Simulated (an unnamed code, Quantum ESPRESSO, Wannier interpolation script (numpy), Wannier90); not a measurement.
# 1 ML Ni on Rh(111), fcc site, 1 substrate layers: intrinsic Hall effects, part 3 of 3

Aim: the intrinsic anomalous Hall and Nernst conductivities of 1 ML Ni on Rh(111), fcc site, 1 substrate layers, and how far they are converged.

Quantum ESPRESSO and Wannier90; PBEsol, plane waves, spinors with spin–orbit coupling; Wannier interpolation.

So far. Step 2 (SCF on spinors): The run ends ferromagnetic, in the typed pattern.

## (9) Berry-phase sums

Level of this step: Wannier interpolation of PBEsol plane-wave DFT on spinors with spin-orbit coupling, PseudoDojo norm-conserving fully relativistic potentials; rigid bands, intrinsic parts; majority spin along the axis (Wannier interpolation script (numpy)).

Now the model is summed over the zone. Several meshes show the convergence; the finer ones use the symmetry of the state to skip equivalent points.

A script takes Wannier90's subspace and gauge as they are, with no iterations of its own, and reads the exact spin matrices. Pairs of states closer than 0.02 eV are damped in the spin and orbital sums (the key broadening serves the optics alone). Meshes are rounded to multiples of the Wannier mesh, and the results are averaged over the point group, which imposes its zeros and equalities. The key l_leaves_out drops the listed p shells from the orbital operator. The cell holds 16.1 Å along the normal, vacuum included. Logs give S/cm of that cell; tables and results give the sheet's conductance, and components with a current or field along the normal have no meaning. The axis is that of the majority spin, which the programs print as a positive magnetization.

Input file berry.in:

```
seed = w
model = wannier90
reduce_mesh = true
fermi_energy = 1.28144
temperature = 200
threads = 2
electrons = 19
moments = 0.000 0.000 0.798  -0.000 0.000 0.950
meshes = 54 54 1  114 114 1  168 168 1
outer_window = -5.53 41.51
frozen_window = -5.53 4.28
l_leaves_out = 2 5  # p shells of the metals
broadening = 0.2
plane = -0.5 -0.5 -0.0  1 0 0  0 1 0
plane_points = 61
node_window = 0.2
node_mesh = 14
```

The run is started by

```bash
$ python berry.py berry.in
```

What it wrote:

```text
Wannier interpolation of Berry-phase quantities

 bands 160, functions 36, k-points 36 (6 6 1), neighbours 8
 states in the outer window: 124 to 158; frozen: 20 to 26
 subspace: Omega_I = 25.9789 A^2 [...]; least singular value of the projections 1.30e-01; [...]; share on the trial orbitals 0.9714
 total spread 45.8696 A^2
   n      centre (A)                     spread (A^2)
   1    0.0000    0.0000    7.0732     2.2974
   2    0.0000    0.0000    7.0694     2.3049
   3    0.0000    0.0000    6.6088     2.3980
   4    0.0000    0.0000    6.6727     2.2278
   5    0.0000    0.0003    6.9686     2.2949
   6    0.0000    0.0024    6.9651     2.3125
[...]
sums are averaged over 6 operations of the point group (3 with time reversal)
 Fermi level of the model for 19 electrons at 200 K: 1.2964 eV (+15 meV from the typed one)
 model ready after 9 s

 anomalous Hall conductivity at the Fermi level (S/cm)
   mesh            T = 0: yz          zx          xy    |  T: yz          zx          xy       seconds   points summed
   54   54    1          0.0         0.0       228.0  |         0.0         0.0       187.2       6.9      2916
  114  114    1          0.0         0.0       152.7  |         0.0         0.0       158.7       5.9      2520
  168  168    1          0.0         0.0       215.1  |         0.0         0.0       188.3      12.8      5220
 mesh 54 54 1: spin Hall z:xy x:yz y:zx      93.7       6.5      55.4; orbital     900.2    -287.5     710.8; Nernst   0.000   0.000  -1.396
 mesh 114 114 1: spin Hall z:xy x:yz y:zx     101.9       6.6      46.1; orbital     902.6    -286.4     715.4; Nernst   0.000   0.000  -1.453
 mesh 168 168 1: spin Hall z:xy x:yz y:zx      99.4       6.8      57.8; orbital     896.5    -287.4     708.6; Nernst   0.000   0.000  -1.496
 largest part removed by the averaging on the shifted mesh 54 54 1 (noise of model and mesh): ahc 3, shc 124, ohc 40

 at the Fermi level, T = 200 K: states below 19.000, density of states 3.822 /eV a cell
 anomalous Nernst conductivity yz zx xy (A/(m K)):     0.000     0.000    -1.496
 plasma energies xx yy zz (eV):    3.640    3.640    0.000
 spin moment of the model (muB):    0.000    0.000    1.700
 orbital moment about the atoms (muB):   0.0000   0.0000   0.1477
 spin Hall conductivity ((hbar/e) S/cm); rows current, columns field
   x       -54.5        0.0        0.0
             0.0       54.5        6.8
             0.0      -57.8        0.0
   y         0.0       54.5       -6.8
            54.5        0.0        0.0
            57.8        0.0        0.0
   z         0.0       99.4        0.0
           -99.4        0.0        0.0
             0.0        0.0        0.0
 orbital (atom-centred) Hall conductivity ((hbar/e) S/cm); rows current, columns field
   x      -267.9        0.0        0.0
             0.0      267.9     -287.4
             0.0     -708.6        0.0
   y         0.0      267.9      287.4
           267.9        0.0        0.0
           708.6        0.0        0.0
   z         0.0      896.5        0.0
          -896.5        0.0        0.0
             0.0        0.0        0.0
 Berry curvature dipole D_ab:   0.0000   0.0188   0.0000  -0.0188   0.0000   0.0000   0.0000   0.0000   0.0000

[...]
curvature map on 61 x 61 points: largest |Omega| x y z (A^2)       92.8       97.7      193.9

 touching points of neighbouring bands within 0.2 eV: 0 found (1 s; the search isn't exhaustive)
    k (fractional)              lower band  E-EF (eV)  Chern number

 done after 41 s
```

Run time: 41 s. Hardware: 2 threads of Arm Neoverse N1, shared host; peak memory 0.59 GiB.

The model follows the run's bands within 1.5 eV of the Fermi energy to 11 meV r.m.s. and 98 meV at worst, inside the 50 and 400 meV that were set as limits.

On the meshes from coarse to fine the Hall conductance at 200 K reads 0.776, 0.658 and 0.781 e²/h. The last step changes it by about 16 %, so the sum is not converged.

On the meshes from coarse to fine the spin Hall component z:xy at 200 K reads 0.389, 0.423 and 0.412 (hbar/e) e²/h. The last step changes it by about 3 %, so at the Fermi energy the sum has settled for this model.

T = 200 K, mesh [168, 168, 1]. The anomalous Hall conductivity, xy by shift of the Fermi energy, zero at the neutral filling:

| shift of the Fermi energy (eV) | anomalous Hall conductivity, xy (e²/h) |
| --- | --- |
| -1.50 | -0.777 |
| -1.40 | 0.322 |
| -1.30 | -2.23 |
| -1.20 | -2.12 |
| -1.10 | -0.561 |
| -1.00 | -0.684 |
| -0.90 | -1.17 |
| -0.80 | -1.65 |
| -0.65 | -1.08 |
| -0.55 | -0.874 |
| -0.45 | -3.49 |
| -0.35 | -1.69 |
| -0.25 | -2.11 |
| -0.15 | -0.761 |
| -0.05 | 0.139 |
| 0.00 | 0.781 |
| 0.05 | 1.18 |
| 0.15 | 1.18 |
| 0.25 | 1.72 |
| 0.35 | 4.22 |
| 0.45 | 3.69 |
| 0.55 | 3.22 |
| 0.65 | 0.626 |
| 0.80 | -0.733 |
| 0.90 | -0.338 |
| 1.00 | 0.01 |
| 1.10 | 0.321 |
| 1.20 | 0.738 |
| 1.30 | 1.37 |
| 1.40 | 1.95 |
| 1.50 | 1.23 |

T = 200 K, mesh [168, 168, 1]. The spin Hall conductivity, z:xy by shift of the Fermi energy, zero at the neutral filling:

```csv
shift of the Fermi energy (eV),"spin Hall conductivity, z:xy ((hbar/e) e²/h)"
-1.50,0.373
-1.40,0.109
-1.35,0.093
-1.25,1.23
-1.20,1.21
-1.10,-0.473
-1.00,-0.92
-0.95,-0.69
-0.85,-0.34
-0.75,-0.126
-0.70,0.023
-0.60,0.244
-0.55,0.72
-0.45,1.99
-0.35,0.615
-0.30,0.372
-0.20,0.668
-0.10,0.292
-0.05,0.254
0.00,0.412
0.05,0.59
0.10,0.618
0.20,0.513
0.30,0.782
0.35,0.728
0.45,1.07
0.55,1.69
0.60,1.75
0.70,1.03
0.75,0.92
0.85,0.695
0.95,0.537
1.00,0.496
1.10,0.473
1.20,0.55
1.25,0.625
1.35,0.826
1.40,0.824
1.50,0.605
```

The orbital current is built from atom-centred L of d and f shells and p of p-block atoms; its size, and at times its sign, hang on that choice and on the model.

T = 200 K, mesh [168, 168, 1]. The orbital Hall conductivity, z:xy by shift of the Fermi energy, zero at the neutral filling:

shift of the Fermi energy (eV), orbital Hall conductivity, z:xy ((hbar/e) e²/h) and a bar:
```
    -1.50       6.45 #########################
    -1.40       7.68 #############################
    -1.35       7.87 ##############################
    -1.25       6.77 ##########################
    -1.20       6.36 ########################
    -1.10       5.90 ######################
    -1.00       5.44 #####################
    -0.95       5.49 #####################
    -0.85       5.57 #####################
    -0.75       5.28 ####################
    -0.70       5.33 ####################
    -0.60       5.87 ######################
    -0.55       6.25 ########################
    -0.45       6.20 ########################
    -0.35       4.30 ################
    -0.30       4.31 ################
    -0.20       4.63 ##################
    -0.10       3.90 ###############
    -0.05       3.87 ###############
     0.00       3.72 ##############
     0.05       3.39 #############
     0.10       2.94 ###########
     0.20       2.79 ##########
     0.30       2.90 ###########
     0.35       2.83 ###########
     0.45       2.23 ########
     0.55       2.52 #########
     0.60       2.32 #########
     0.70       1.21 ####
     0.75       0.98 ####
     0.85       0.75 ###
     0.95       0.66 ##
     1.00       0.65 ##
     1.10       0.68 ##
     1.20       0.74 ###
     1.25       0.74 ###
     1.35       0.56 ##
     1.40       0.35 #
     1.50       0.06
```

Sign(Ω) log10(1 + |Ω|/Å²), Ω along z of the filled states over k along [1.0, 0.0, 0.0] and k along [0.0, 1.0, 0.0].

Ten even steps from '_' (-1.58) to '@' (1.50), each cell a mean:
```
**##****++::**++++++::++****##++++++====::======----==++++++
++++**##++--++******++====****++++++==++----====----++++++++
====++==**==************++++****++====++======++++++++==++==
======--==++****************++==--++==--..--==++****++--::::
==++++====--++******####******========++========++**++======
====----==--==++++++****++++++========----========++++======
====----==--====++++++****++++++==--====----====----====::==
--++----==----====++==**####++==++==----==----++----++++==--
======--==----------::==%%@@##--::--------========++========
++====--==--======--..__..****..__..--==============--++++++
++++++--==--==++++++--....------....--==++++====--====++++++
####**++**++**++++++++++%%##==--==%%##++++++++**++**++****##
******##====******++++**%%@@##::::**@@%%**++++******====****
++****++++--++**************++..__..==********##******====++
::==++++--::++**********++++++--::::::==++++++##********==::
++++======++++************++++++==----==++++++************++
++++==----==++++************++++====----==++++************++
++++++------==++++++--++++**++====------------==++**++====++
::====----::--====--::======**==================--++++--==--
++++====------======++++******++--====--------========******
****++====++++++++==++**********++====++------++==++++++****
##****++----++++++----++**####++++==============--++==++++**
```
Columns: k along [1.0, 0.0, 0.0] from -0.5 to 0.5; rows upwards: k along [0.0, 1.0, 0.0] from -0.5 to 0.5.

## (10) What came out

```json
{"state": "ferromagnetic", "anomalous Hall conductivity at 200 K, σ_xy": "0.781 e²/h", "anomalous Nernst conductivity at 200 K": "-2.4 nA/K, in doubt", "spin Hall conductivity z:xy (spin:current,field) at 200 K": "0.412 (hbar/e) e²/h", "Wannier functions": "36, miss along the path 11 meV r.m.s. near the Fermi energy"}
```

In words: At 200 K the intrinsic Hall conductivity of the sheet is 0.781 e²/h (in doubt, see below). The spin Hall conductivity z:xy is 0.412 (hbar/e) e²/h. In doubt: the Hall value (not converged in the mesh), the Nernst value (on a common mesh the model from a second program gives -0.602 against -2.4 for one component) and the spin Hall value (on the coarsest mesh the averaging over the point group removed a part that isn't small against it; on a common mesh the model from a second program gives 0.229 against 0.412 for one component). A shift of the Fermi energy by ±0.1 eV moves the largest component between -0.052 and 1.18 e²/h, so doping, disorder or another functional can change it much. The curvature on the map reaches about 194 Å². In the results only the spin Hall component with the spin along the moments is given; where spin–orbit splittings are small, it also hangs on the damping of close pairs (0.02 eV here). Only the intrinsic part is computed; wherever there are carriers, scattering adds side-jump and skew parts of either sign. The typed magnetic state was kept; it was not shown to be the lowest, and a real sample may order otherwise. The atoms were not relaxed.

[Logs and program files are shortened in this print: banners, set-up blocks, solver, clock and traceback lines can be left out without a mark of their own.]

[Logs are printed without paths, hosts, clocks, repeated set-up lines and the standing remarks that a program may print on its own settings, such as how far it seeks lower states.]

[Hosts, paths, dates, database ids (printed as entryN), source tags and the programs' standing remarks are cut or masked in the printed files.]

[Where a cell is said to come from a database of computed structures, the database is the Materials Project.]

[Lattice constants of own cells that a recipe calls measured were typed without a cited source.]

[This study's Quantum ESPRESSO runs used version 7.5.]
